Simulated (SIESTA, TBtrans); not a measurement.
**Green-function transport: 4 layers of MgO(001) between Fe(100) leads (relaxed at zero bias, lead layers held)**

Which level of theory is enough for the transmission of 4 layers of MgO(001) between Fe(100) leads (relaxed at zero bias, lead layers held)? The current runs along the third cell vector; the first and last atoms are layers of the leads.

Method: PBE, numerical atomic orbitals (DZP), PseudoDojo norm-conserving files converted to PSML; other levels are named step by step, in the first sound run; inputs show where later runs differ, in SIESTA 5.4.2 and TBtrans 5.4.2.

Most raw output is cut from this account.

## Step 1: Starting point

The cell holds 24 atoms: 16 Fe, 4 O and 4 Mg. Its edges and angles: a = 2.830 Å, b = 2.830 Å, c = 31.845 Å, α = 90.0°, β = 90.0°, γ = 90.0°. Regions: left electrode layer, 6 atoms (6 Fe); scattering region, 12 atoms (4 Fe, 4 O and 4 Mg); right electrode layer, 6 atoms (6 Fe). The structure's axis is c.

## Step 2: Relaxing the channel

Contact distances set the coupling to the leads, so they are relaxed before any transport step; the lead layers are held so that they stay copies of the electrode cell.

Input file RELAX.fdf:

```
SystemLabel RELAX
NumberOfAtoms 24
NumberOfSpecies 3
%block ChemicalSpeciesLabel
  1 26 Fe
  2 8 O
  3 12 Mg
%endblock ChemicalSpeciesLabel
LatticeConstant 1.0 Ang
%block LatticeVectors
  2.830000 0.000000 0.000000
  0.000000 2.830000 0.000000
  0.000000 0.000000 31.845000
%endblock LatticeVectors
AtomicCoordinatesFormat Ang
%block AtomicCoordinatesAndAtomicSpecies
  0.000000 0.000000 0.707500 1
  1.415000 1.415000 2.122500 1
  0.000000 0.000000 3.537500 1
  1.415000 1.415000 4.952500 1
  0.000000 0.000000 6.367500 1
  1.415000 1.415000 7.782500 1
  0.000000 0.000000 9.197500 1
  1.415000 1.415000 10.612500 1
  1.415000 1.415000 12.772500 2
  0.000000 0.000000 12.772500 3
  0.000000 0.000000 14.872500 2
  1.415000 1.415000 14.872500 3
  1.415000 1.415000 16.972500 2
  0.000000 0.000000 16.972500 3
  0.000000 0.000000 19.072500 2
  1.415000 1.415000 19.072500 3
  0.000000 0.000000 21.232500 1
  1.415000 1.415000 22.647500 1
  0.000000 0.000000 24.062500 1
  1.415000 1.415000 25.477500 1
  0.000000 0.000000 26.892500 1
  1.415000 1.415000 28.307500 1
  0.000000 0.000000 29.722500 1
  1.415000 1.415000 31.137500 1
%endblock AtomicCoordinatesAndAtomicSpecies
%block DM.InitSpin
  1 2.50
  2 2.50
  3 2.50
  4 2.50
  5 2.50
  6 2.50
  7 2.50
  8 2.50
  17 2.50
  18 2.50
  19 2.50
  20 2.50
  21 2.50
  22 2.50
  23 2.50
  24 2.50
%endblock DM.InitSpin
XC.Functional GGA
XC.Authors PBE
PAO.BasisSize DZP
PAO.EnergyShift 0.01 Ry
PAO.SplitNorm 0.15
Mesh.Cutoff 200 Ry
ElectronicTemperature 1200 K
Spin polarized
MaxSCFIterations 100
SCF.MustConverge false
SCF.DM.Tolerance 0.001
SCF.H.Tolerance 0.01 eV
SCF.Mixer.Method Pulay
SCF.Mixer.Weight 0.1
SCF.Mixer.History 8
WriteMullikenPop 1
%block kgrid.MonkhorstPack
  4 0 0 0.0
  0 4 0 0.0
  0 0 1 0.0
%endblock kgrid.MonkhorstPack
Diag.ParallelOverK true
MD.TypeOfRun Broyden
MD.Steps 14
MD.MaxForceTol 0.1 eV/Ang
MD.MaxDispl 0.15 Ang
Geometry.Must.Converge false
WriteForces true
WriteMDXmol true
%block Geometry.Constraints
  atom [1 -- 6]
  atom [19 -- 24]
%endblock Geometry.Constraints
```

Command:

```bash
OMP_NUM_THREADS=1 mpirun -n 4 siesta RELAX.fdf > relax.out
```

It took 33 min on 4 MPI ranks of Intel Xeon Platinum 8259CL at 2.50GHz (Skylake/Cascade Lake), shared host; peak memory 1.1 GiB.

Relaxation path:

```
step  energy less that of the first step (eV)
   1                                   0.0000
   2                                  -0.0557
   3                                  -0.0964
   4                                  -0.1142
   5                                  -0.1281
   6                                  -0.1392
   7                                  -0.1378
   8                                  -0.1465
   9                                  -0.1464
  10                                  -0.1470
  11                                  -0.1463
```

The atoms that moved most (Å):

```
atom     dx     dy      dz  length
Mg16  0.000  0.000   0.125   0.125
Mg10  0.000  0.000  -0.125   0.125
 Fe8  0.000  0.000  -0.114   0.114
Fe17  0.000  0.000   0.114   0.114
  O9  0.000  0.000  -0.071   0.071
 O15  0.000  0.000   0.071   0.071
 O11  0.000  0.000  -0.034   0.034
 O13  0.000  0.000   0.034   0.034
```

Final coordinates:

```xyz
24
Lattice="2.8300 0.0000 0.0000 0.0000 2.8300 0.0000 0.0000 0.0000 31.8450" Properties=species:S:1:pos:R:3 pbc="T T T"
Fe    0.0000    0.0000    0.7075
Fe    1.4150    1.4150    2.1225
Fe    0.0000    0.0000    3.5375
Fe    1.4150    1.4150    4.9525
Fe    0.0000    0.0000    6.3675
Fe    1.4150    1.4150    7.7825
Fe    0.0000    0.0000    9.1780
Fe    1.4150    1.4150   10.4985
O     1.4150    1.4150   12.7011
Mg    0.0000    0.0000   12.6475
O     0.0000    0.0000   14.8384
Mg    1.4150    1.4150   14.8448
O     1.4150    1.4150   17.0062
Mg    0.0000    0.0000   17.0006
O     0.0000    0.0000   19.1434
Mg    1.4150    1.4150   19.1978
Fe    0.0000    0.0000   21.3465
Fe    1.4150    1.4150   22.6670
Fe    0.0000    0.0000   24.0625
Fe    1.4150    1.4150   25.4775
Fe    0.0000    0.0000   26.8925
Fe    1.4150    1.4150   28.3075
Fe    0.0000    0.0000   29.7225
Fe    1.4150    1.4150   31.1375
```

Numbers from this step:

```
free energy                            : -62824.4157 eV
Fermi energy                           : -4.325 eV
orbitals                               : 392
largest force component on a free atom : 0.09728 eV/Å
geometry steps                         : 12
```

Mulliken moment by atom:

```
atom  Mulliken moment (μB)
 Fe1                  2.20
 Fe2                  2.20
 Fe3                  2.20
 Fe4                  2.20
 Fe5                  2.18
 Fe6                  2.29
 Fe7                  2.29
 Fe8                  2.88
  O9                  0.03
Mg10                 -0.06
 O11                  0.00
Mg12                  0.01
 O13                  0.00
Mg14                  0.01
 O15                  0.03
Mg16                 -0.06
Fe17                  2.88
Fe18                  2.29
Fe19                  2.29
Fe20                  2.18
Fe21                  2.20
Fe22                  2.20
Fe23                  2.20
Fe24                  2.20
```

The path lists 11 of the run's 12 geometries; the energy of the last one is missing from the table. From the first geometry to the last the energy changes by -0.150 eV.

## Step 3: One principal layer of the lead

This step: PBE, numerical atomic orbitals (DZP), PseudoDojo norm-conserving files converted to PSML; periodic bulk run (SIESTA 5.4.2).

System of this step: principal layer of the lead. The cell holds 6 atoms: 6 Fe. Its edges and angles: a = 2.830 Å, b = 2.830 Å, c = 8.490 Å, α = 90.0°, β = 90.0°, γ = 90.0°. The structure's axis is c.

First the electrode alone: a periodic run of one principal layer, saved for the self-energies. Its Fermi level is the reference for all that follows.

Input file ELEC.fdf:

```
SystemLabel ELEC
NumberOfAtoms 6
NumberOfSpecies 3
%block ChemicalSpeciesLabel
  1 26 Fe
  2 8 O
  3 12 Mg
%endblock ChemicalSpeciesLabel
LatticeConstant 1.0 Ang
%block LatticeVectors
  2.830000 0.000000 0.000000
  0.000000 2.830000 0.000000
  0.000000 0.000000 8.490000
%endblock LatticeVectors
AtomicCoordinatesFormat Ang
%block AtomicCoordinatesAndAtomicSpecies
  0.000000 0.000000 0.707500 1
  1.415000 1.415000 2.122500 1
  0.000000 0.000000 3.537500 1
  1.415000 1.415000 4.952500 1
  0.000000 0.000000 6.367500 1
  1.415000 1.415000 7.782500 1
%endblock AtomicCoordinatesAndAtomicSpecies
%block DM.InitSpin
  1 2.50
  2 2.50
  3 2.50
  4 2.50
  5 2.50
  6 2.50
%endblock DM.InitSpin
XC.Functional GGA
XC.Authors PBE
PAO.BasisSize DZP
PAO.EnergyShift 0.01 Ry
PAO.SplitNorm 0.15
Mesh.Cutoff 300 Ry
ElectronicTemperature 300 K
Spin polarized
MaxSCFIterations 200
SCF.MustConverge true
SCF.DM.Tolerance 0.0001
SCF.H.Tolerance 0.001 eV
SCF.Mixer.Method Pulay
SCF.Mixer.Weight 0.05
SCF.Mixer.History 10
WriteMullikenPop 1
%block kgrid.MonkhorstPack
  10 0 0 0.0
  0 10 0 0.0
  0 0 12 0.0
%endblock kgrid.MonkhorstPack
Diag.ParallelOverK true
TS.HS.Save true
TS.DE.Save true
```

Command:

```bash
OMP_NUM_THREADS=1 mpirun -n 4 siesta ELEC.fdf > periodic.lead.out
```

Wall time 2 min (4 MPI ranks); peak memory 0.81 GiB.

This step gave:

| Item | Value |
| --- | --- |
| free energy | -20457.9843 eV |
| Fermi energy | -4.722 eV |
| orbitals | 114 |
| largest coupling past the next principal layer | 0 eV |

Mulliken moment by atom:

```
atom  Mulliken moment (μB)
 Fe1                  2.23
 Fe2                  2.23
 Fe3                  2.23
 Fe4                  2.23
 Fe5                  2.23
 Fe6                  2.23
```

SIESTA lists orbital radii in bohr. The longest on the lead's atoms, 6.58 bohr, is 3.48 Å, so two such orbitals overlap up to 6.96 Å; the nearest atoms of layers two apart are 10.11 Å apart. The projectors of the pseudopotentials let the Hamiltonian reach a little farther than the overlap.

The open system couples each principal layer to its neighbours alone. The stored Hamiltonian has no element past the next layer.

## Step 4: Self-consistent junction, 0 V, case PBE, DZP, periodic

This step: PBE, numerical atomic orbitals (DZP), PseudoDojo norm-conserving files converted to PSML; periodic run of the junction (SIESTA 5.4.2).

System of this step: 4 layers of MgO(001) between Fe(100) leads as built, then relaxed. The cell holds 24 atoms: 16 Fe, 4 O and 4 Mg. Its edges and angles: a = 2.830 Å, b = 2.830 Å, c = 31.845 Å, α = 90.0°, β = 90.0°, γ = 90.0°. Regions: left electrode layer, 6 atoms (6 Fe); scattering region, 12 atoms (4 Fe, 4 O and 4 Mg); right electrode layer, 6 atoms (6 Fe). The structure's axis is c.

The junction runs as a periodic cell, and its Hamiltonian is saved for the transmission.

Input file DEV.fdf:

```
SystemLabel DEV
NumberOfAtoms 24
NumberOfSpecies 3
%block ChemicalSpeciesLabel
  1 26 Fe
  2 8 O
  3 12 Mg
%endblock ChemicalSpeciesLabel
LatticeConstant 1.0 Ang
%block LatticeVectors
  2.830000 0.000000 0.000000
  0.000000 2.830000 0.000000
  0.000000 0.000000 31.845000
%endblock LatticeVectors
AtomicCoordinatesFormat Ang
%block AtomicCoordinatesAndAtomicSpecies
  0.000000 0.000000 0.707500 1
  1.415000 1.415000 2.122500 1
  0.000000 0.000000 3.537500 1
  1.415000 1.415000 4.952500 1
  0.000000 0.000000 6.367500 1
  1.415000 1.415000 7.782500 1
  -0.000000 0.000000 9.177990 1
  1.415000 1.415000 10.498462 1
  1.415000 1.415000 12.701100 2
  -0.000000 0.000000 12.647484 3
  -0.000000 0.000000 14.838431 2
  1.415000 1.415000 14.844836 3
  1.415000 1.415000 17.006199 2
  0.000000 0.000000 17.000551 3
  -0.000000 -0.000000 19.143415 2
  1.415000 1.415000 19.197842 3
  0.000000 0.000000 21.346459 1
  1.415000 1.415000 22.667037 1
  0.000000 0.000000 24.062500 1
  1.415000 1.415000 25.477500 1
  0.000000 0.000000 26.892500 1
  1.415000 1.415000 28.307500 1
  0.000000 0.000000 29.722500 1
  1.415000 1.415000 31.137500 1
%endblock AtomicCoordinatesAndAtomicSpecies
%block DM.InitSpin
  1 2.50
  2 2.50
  3 2.50
  4 2.50
  5 2.50
  6 2.50
  7 2.50
  8 2.50
  17 2.50
  18 2.50
  19 2.50
  20 2.50
  21 2.50
  22 2.50
  23 2.50
  24 2.50
%endblock DM.InitSpin
XC.Functional GGA
XC.Authors PBE
PAO.BasisSize DZP
PAO.EnergyShift 0.01 Ry
PAO.SplitNorm 0.15
Mesh.Cutoff 300 Ry
ElectronicTemperature 300 K
Spin polarized
MaxSCFIterations 200
SCF.MustConverge true
SCF.DM.Tolerance 0.0001
SCF.H.Tolerance 0.001 eV
SCF.Mixer.Method Pulay
SCF.Mixer.Weight 0.05
SCF.Mixer.History 10
WriteMullikenPop 1
%block kgrid.MonkhorstPack
  10 0 0 0.0
  0 10 0 0.0
  0 0 2 0.0
%endblock kgrid.MonkhorstPack
%block TS.Elecs
  Left
  Right
%endblock TS.Elecs
%block TS.Elec.Left
  HS ELEC.TSHS
  DM-init bulk
  chemical-potential Left
  semi-inf-direction -A3
  electrode-position 1
  bulk true
  Eta 0.0001 eV
  Out-of-core true
  tbt.Out-of-core false
%endblock TS.Elec.Left
%block TS.Elec.Right
  HS ELEC.TSHS
  DM-init bulk
  chemical-potential Right
  semi-inf-direction +A3
  electrode-position end -1
  bulk true
  Eta 0.0001 eV
  Out-of-core true
  tbt.Out-of-core false
%endblock TS.Elec.Right
%block TS.ChemPots
  Left
  Right
%endblock TS.ChemPots
%block TS.ChemPot.Left
  mu V/2
  contour.eq
    begin
      C-Left
      T-Left
    end
%endblock TS.ChemPot.Left
%block TS.Contour.C-Left
  part circle
  from -110.0 eV + V/2 to -10 kT + V/2
  points 40
  method g-legendre
%endblock TS.Contour.C-Left
%block TS.Contour.T-Left
  part tail
  from prev to inf
  points 10
  method g-fermi
%endblock TS.Contour.T-Left
%block TS.ChemPot.Right
  mu -V/2
  contour.eq
    begin
      C-Right
      T-Right
    end
%endblock TS.ChemPot.Right
%block TS.Contour.C-Right
  part circle
  from -110.0 eV - V/2 to -10 kT - V/2
  points 40
  method g-legendre
%endblock TS.Contour.C-Right
%block TS.Contour.T-Right
  part tail
  from prev to inf
  points 10
  method g-fermi
%endblock TS.Contour.T-Right
TS.Elecs.Neglect.Principal true
TS.Contours.Eq.Pole 2.5 eV
%block TS.Contours.nEq
  neq
%endblock TS.Contours.nEq
%block TS.Contour.nEq.neq
  part line
  from -|V|/2 - 5 kT to |V|/2 + 5 kT
  delta 0.02 eV
  method mid-rule
%endblock TS.Contour.nEq.neq
Diag.ParallelOverK true
SaveElectrostaticPotential true
DM.UseSaveDM true
SolutionMethod diagon
TS.HS.Save true
```

Command:

```bash
OMP_NUM_THREADS=1 mpirun -n 4 siesta DEV.fdf > periodic.scf0.out
```

Elapsed: 18 min, on 4 MPI ranks; peak memory 1.2 GiB.

Numbers from this step:

```yaml
free_energy: -62824.5826 eV
fermi_energy: -4.395 eV
orbitals: 392
```

Mulliken moment by atom:

```
atom  Mulliken moment (μB)
 Fe1                  2.20
 Fe2                  2.22
 Fe3                  2.24
 Fe4                  2.26
 Fe5                  2.29
 Fe6                  2.39
 Fe7                  2.35
 Fe8                  2.97
  O9                  0.04
Mg10                 -0.07
 O11                  0.00
Mg12                  0.01
 O13                  0.00
Mg14                  0.01
 O15                  0.04
Mg16                 -0.07
Fe17                  2.97
Fe18                  2.35
Fe19                  2.39
Fe20                  2.29
Fe21                  2.26
Fe22                  2.24
Fe23                  2.22
Fe24                  2.20
```

This run is periodic; the leads' self-energies come in only at the next step.

(Part 1 of 2 ends here.)

[Logs are printed without paths, hosts, clocks, repeated set-up lines and the standing remarks that a program may print on its own settings, such as how far it seeks lower states.]

[Hosts, paths, dates, database ids (printed as entryN), source tags and the programs' standing remarks are cut or masked in the printed files.]
